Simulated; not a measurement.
# ZnIF (1T monolayer (Janus)): band edges against the vacuum level, part 2 of 2

Wanted: ionisation potential and electron affinity of ZnIF (1T monolayer (Janus)) from density functionals and G0W0.

Density functionals and G0W0, plane waves, PAW, Coulomb interaction cut off across the vacuum. Known limits of the many-body steps: not at the basis limit; coarse mesh for a sheet; d shell near the gap, gap tends to lie low; no spin-orbit coupling.

So far. Step 5 (PBE0, 6×6×1 mesh): The gap stands +1.75 eV against PBE. Step 6 (G0W0@PBE, 93 bands, 6×6×1 mesh): The gap on the mesh goes from 1.41 eV to 3.18 eV, a correction of +1.77 eV. The program marks an edge row as in doubt. Between the two edge states, bare exchange in place of the xc potential would open the gap by 6.60 eV, and correlation takes back 4.83 eV.

## 7. G0W0@PBE, 230 bands, 6×6×1 mesh

Level of this step: G0W0 on PBE, plane waves, PAW.

Bands and screening cutoff are moved together, since each hides the error of the other.

Contents of input.yaml:

```yaml
crystal:
  lattice:
    - [3.7535973276, 0.0, 0.0]
    - [-1.8767986638, 3.2507106413, 0.0]
    - [0.0, 0.0, 28.2]
  atoms:
    - { symbol: Zn, position: [0.0, 0.0, 0.5154609544] }
    - { symbol: F, position: [0.3333333333, 0.6666666667, 0.5444144043] }
    - { symbol: I, position: [0.6666666667, 0.3333333333, 0.4555855957] }
  periodic: [true, true, false]
kpoints:
  mp_grid: { grid: [6, 6, 1] }
hamiltonian:
  xc: pbe
scf:
  occupations: { method: fixed }
gw:
  n_empty_bands: 212
  ecut_chi: 42.0
  qp_bands: [v2, c2]
  qp_kpoints: band_edges
  screening: { model: contour_deformation }
```

The run is started by

```console
$ dft run input.yaml --threads 4 --pin off --max-ram 13824MiB --backend cpu --events-out ev --progress --plain --runs-dir out
```

Numbers of over 12 decimals in the logs are rounded to 6 here.

The log of the run:

```text
[...]
Crystal: 3 atoms, lattice volume = 344.092 Å³
Basis set: ecut = 420 eV, 6779 PW (Γ)
Bands: 22, of which v1, the nominal top of the filled ones, is band 18 counted from 1 (17 counted from 0)
Symmetry: 6 space group operations
[...]
k-points: 7 of 36 (time reversal used)
[...]
5    20      0.1230    -5.7355    -3.1930    -9.8689  0.7837     1.1024     1.0634  root
     6    17     -7.9891   -23.4065     4.0077   -18.2350  0.6992    -9.2477    -9.1528  root ?
     6    18     -6.9617   -21.6652     2.6731   -17.9542  0.7552    -8.0666    -7.9995  root ?
     6    19     -2.8352   -10.8703    -2.9677   -15.4337  0.7703    -1.3405    -1.2395  root ?
     6    20      0.0995    -6.4102    -3.3357   -10.7370  0.7768     1.1184     1.0906  root
[key lines of the parts left out:]
SCF converged after 8 iterations
Free energy (F): -11640.791563 eV
Fermi energy:    -5.464160 eV
```

Run time: 63 s. Hardware: 4 threads of Arm Neoverse V1, shared host; peak memory 2 GiB.

This step gave:

- bands summed: 230
- plane waves in the screening matrix: 179
- G0W0 gap on the mesh: 3.228 eV
- k of the valence top: 0, 0, 0
- k of the conduction bottom: 0, 0, 0
- starting gap on the mesh: 1.414 eV
- least direct G0W0 gap on the computed points: 3.228 eV

Against the run with 6×6×1 mesh, 75 empty bands, screening to 21 eV, the gap moves by +0.04 eV.

## 8. G0W0@PBE, 475 bands, 6×6×1 mesh

input.yaml, as its differences from that of step 7:

```diff
@@ -16,5 +16,6 @@
   occupations: { method: fixed }
+  convergence: { dr2_threshold: 1.0e-10 }
 gw:
-  n_empty_bands: 212
-  ecut_chi: 42.0
+  n_empty_bands: 457
+  ecut_chi: 70.0
   qp_bands: [v2, c2]
```

The log of the run:

```text
[...]
Crystal: 3 atoms, lattice volume = 344.092 Å³
Basis set: ecut = 420 eV, 6779 PW (Γ)
Bands: 22, of which v1, the nominal top of the filled ones, is band 18 counted from 1 (17 counted from 0)
Symmetry: 6 space group operations
[...]
k-points: 7 of 36 (time reversal used)
[...]
5    20      0.1229    -5.7354    -3.2951    -9.8688  0.7826     0.9864     0.9612  root
     6    17     -7.9892   -23.4067     4.0151   -18.2352  0.6967    -9.2431    -9.1456  root ?
     6    18     -6.9618   -21.6654     2.5911   -17.9544  0.7495    -8.1690    -8.0817  root ?
     6    19     -2.8353   -10.8704    -3.3709   -15.4338  0.7664    -1.5282    -1.6428  root ?
     6    20      0.0994    -6.4101    -3.4718   -10.7370  0.7802     0.9761     0.9545  root
[key lines of the parts left out:]
SCF converged after 11 iterations
Free energy (F): -11640.791563 eV
Fermi energy:    -5.464269 eV
```

It took 5 min on 4 threads; peak memory 4.7 GiB; 20 min of CPU time.

Numbers from this step:

```
bands summed                                 : 475
plane waves in the screening matrix          : 501
G0W0 gap on the mesh                         : 3.324 eV
k of the valence top                         : 0, 0, 0
k of the conduction bottom                   : 0, 0, 0
starting gap on the mesh                     : 1.414 eV
least direct G0W0 gap on the computed points : 3.324 eV
```

Against the run with 6×6×1 mesh, 212 empty bands, screening to 42 eV, the gap moves by +0.10 eV.

## 9. G0W0@PBE, 858 bands, 6×6×1 mesh

input.yaml, as its differences from that of step 8:

```diff
@@ -16,6 +16,5 @@
   occupations: { method: fixed }
-  convergence: { dr2_threshold: 1.0e-10 }
 gw:
-  n_empty_bands: 457
-  ecut_chi: 70.0
+  n_empty_bands: 840
+  ecut_chi: 105.0
   qp_bands: [v2, c2]
```

The log of the run:

```text
[...]
Crystal: 3 atoms, lattice volume = 344.092 Å³
Basis set: ecut = 420 eV, 6779 PW (Γ)
Bands: 22, of which v1, the nominal top of the filled ones, is band 18 counted from 1 (17 counted from 0)
Symmetry: 6 space group operations
[...]
k-points: 7 of 36 (time reversal used)
[...]
5    20      0.1230    -5.7355    -3.3687    -9.8689  0.7827     0.9079     0.8878  root
     6    17     -7.9891   -23.4065     3.9656   -18.2350  0.6948    -9.3130    -9.1949  root ?
     6    18     -6.9617   -21.6652     2.5035   -17.9542  0.7470    -8.2925    -8.1691  root ?
     6    19     -2.8352   -10.8703    -3.4848   -15.4337  0.7648    -1.6838    -1.7566  root ?
     6    20      0.0995    -6.4102    -3.5525   -10.7370  0.7788     0.8889     0.8738  root
[key lines of the parts left out:]
SCF converged after 8 iterations
Free energy (F): -11640.791563 eV
Fermi energy:    -5.464160 eV
```

Elapsed: 20 min, on 4 threads; peak memory 9.8 GiB.

This step gave:

- bands summed: 858
- plane waves in the screening matrix: 845
- G0W0 gap on the mesh: 3.383 eV
- k of the valence top: 0, 0, 0
- k of the conduction bottom: 0, 0, 0
- starting gap on the mesh: 1.414 eV
- least direct G0W0 gap on the computed points: 3.383 eV

Against the run with 6×6×1 mesh, 457 empty bands, screening to 70 eV, the gap moves by +0.06 eV.

## 10. Edges on one scale

Energies in eV below the vacuum level of the top face. Times are wall times on 4 threads of Arm Neoverse V1, shared host, good to a factor of about two.

```tsv
level	mesh	ionisation potential	electron affinity	difference	time
PBE	6×6×1	5.74	4.33	1.41	5.9 s
r2SCAN	9×9×1	5.89	4.02	1.87	9.8 s
HSE06	6×6×1	6.19	3.73	2.46	97 s
PBE0	6×6×1	6.55	3.39	3.16	95 s
G0W0@PBE, 93 bands	6×6×1	6.23	3.04	3.18	20 s
G0W0@PBE, 230 bands	6×6×1	6.46	3.23	3.23	63 s
G0W0@PBE, 475 bands	6×6×1	6.71	3.39	3.32	5 min
G0W0@PBE, 858 bands	6×6×1	6.89	3.50	3.38	20 min
```

## 11. Outcome

```json
{
 "PBE": "IP 5.74 eV, EA 4.33 eV",
 "r2SCAN": "IP 5.89 eV, EA 4.02 eV",
 "HSE06": "IP 6.19 eV, EA 3.73 eV",
 "PBE0": "IP 6.55 eV, EA 3.39 eV",
 "G0W0@PBE, 858 bands (short of the band limit)": "IP 6.89 eV, EA 3.50 eV",
 "estimated G0W0 limit": "IP 7.10 eV, EA 3.65 eV",
 "known limits": "not at the basis limit; coarse mesh for a sheet; d shell near the gap, gap tends to lie low; no spin-orbit coupling"
}
```

In words: From 93 to 858 bands the ionisation potential grows by +0.66 eV while the gap changes by +0.20 eV. A line in one over the bands estimates limits of 7.10 eV and 3.65 eV; the pair below gives 6.95 eV for the first, so the estimate is still climbing and is likely low. Against PBE, G0W0 at that limit moves the valence edge by −1.36 eV and the conduction edge by +0.68 eV. The sheet has a dipole: the vacuum levels of its two faces differ (by 0.55 eV in one of the runs), so the bottom face's values shift. Absolute G0W0 levels, the valence edge above all, usually converge more slowly with bands than the gap, and all values hold for this one mesh. The mesh in the plane is coarse for a sheet; gap and any exciton binding can still move on denser ones. A d shell, filled or nearly so, lies near the gap. One-shot GW converges very slowly in bands there, not always from below, and on a semilocal start the gap tends to come out low; starts rich in exact exchange can overshoot instead. The many-body steps are scalar-relativistic: spin-orbit coupling is not in them. The program marks a band-edge row as in doubt, so the gap is less sure than its digits.

[Paths, hosts, dates, memory and timing lines, banners, echoed tables and standing remarks are left out of the program output.]

[Logs are printed without paths, hosts, clocks, repeated set-up lines and the standing remarks that a program may print on its own settings, such as how far it seeks lower states.]

[Runs of the session that timed out or met a known fault of the program may be left out.]

[Cells called generated may have been cut or substituted from an entry of the Crystallography Open Database or the Materials Project.]

[Hosts, paths, dates, database ids (printed as entryN), source tags and the programs' standing remarks are cut or masked in the printed files.]
